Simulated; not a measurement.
# Calculated records

## The 3-layer 2H-MoS2 (2H stacking) between two gates

The cell holds 9 atoms: 6 S and 3 Mo. Cell: a = 3.174 Å, b = 3.174 Å, c = 61.404 Å, α = 90.0°, β = 90.0°, γ = 120.0°. Regions: layer 1: 2H-MoS2, 3 atoms (2 S and 1 Mo); layer 2: 2H-MoS2, 3 atoms (2 S and 1 Mo); layer 3: 2H-MoS2, 3 atoms (2 S and 1 Mo). Vacuum lies along c.

```yaml
method: plane-wave DFT, r2SCAN-D4, built-in PAW (and 2 further levels or steps)
program: unnamed code
settings_of_one_run: cutoff 500 eV, 30×30×1 k-mesh, Fermi-Dirac occupations, smearing width 0.02585 eV, 3 layers, stack 3-layer 2H-MoS2 (2H stacking), gates two, opposite, displacement field 0, PAW set soft 2, distance from the layer to a gate 4 Å
cost: 8 runs, 44 min in all on 4 threads of Intel Xeon Platinum 8259CL at 2.50GHz (Skylake/Cascade Lake), shared host (the runs of this entry)
notes: The program’s warnings: xc potential rough in thin density. Spin-orbit coupling is left out, which matters for the bands of elements this heavy.
gap_with_uncharged_gates: 1.18 eV
electrostatic_distance_between_the_gates: 8.45 Å
geometric_distance_between_the_gates: 23.6 Å
gap_at_4p34_v_nm: 0.488 eV
```

The gap goes from 1.18 to 0.49 eV at 4.3 V/nm. The layers screen the field: the voltage is that of a vacuum gap 15.2 Å narrower than the real distance.

[Logs are printed without paths, hosts, clocks, repeated set-up lines and the standing remarks that a program may print on its own settings, such as how far it seeks lower states.]

[Hosts, paths, dates, database ids (printed as entryN), source tags and the programs' standing remarks are cut or masked in the printed files.]

[Maps of the electrostatic potential energy from the program leave out the sawtooth potential of an applied field or a dipole correction, so their vacuum need not be flat; planar profiles and work functions include it.]
